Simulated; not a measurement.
# The potential step between two gates: graphene bilayer, AB

Two oppositely charged gates put a neutral stack in a displacement field D. The voltage between them is D/ε₀ times an electrical distance, shorter than the real one because the stack screens.

How it was computed: unnamed code, plane waves with PAW datasets (the program's set soft_2), PBE-D3(BJ); isolated slab, charged sheets 5 Å from the outer atoms behind model barriers, atoms held. Voltages count from the uncharged case.

| run | D/ε₀ (V/nm) | step in an electron's potential, upper less lower gate (eV) |
| --- | --- | --- |
| run 1 | −1.810 | −1.590 |
| run 2 | 0.000 | 0.000 |
| run 3 | 0.905 | 0.793 |
| run 4 | 1.810 | 1.590 |
| run 5 | 2.714 | 2.385 |
| run 6 | 3.619 | ? |

**Question.** What value belongs in the row marked “?”, and how far can the other rows tell?

A least-squares line through the 5 rows shown has slope 0.8786 and intercept −0.0003; no row lies more than 0.002 eV off it. The size of the slope, 0.879 nm, is the electrical distance; the sheets are 1.340 nm apart, and screening reaches beyond the outer atoms. At 3.619 it gives 0.8786 × 3.619 + (−0.0003) = 3.179 eV, beyond the rows fitted. Rounding and scatter of the rows alone allow about ±0.002 eV there.

The run itself gives 3.175 eV: a miss of −0.004 eV, or 0.1 % of the value. Screening stays linear to within 1 % over this range.

Caveats: The gates are model sheets, not atoms.

Wall times in the study that this comes from, which may hold more runs than are used here (PBE-D3(BJ), C, 4 atoms, cutoff 420 eV), all on 4 threads of Intel Xeon at 2.50GHz (Skylake/Cascade Lake), shared host:

| run | k-mesh | runs | wall time |
| --- | --- | --- | --- |
| cell relaxation | 18×18×1 | 1 | 24 s |
| SCF, bands and DOS | 66×66×1 | 3 | 74 to 89 s each |
| SCF and bands | 66×66×1 | 3 | 82 to 90 s each |
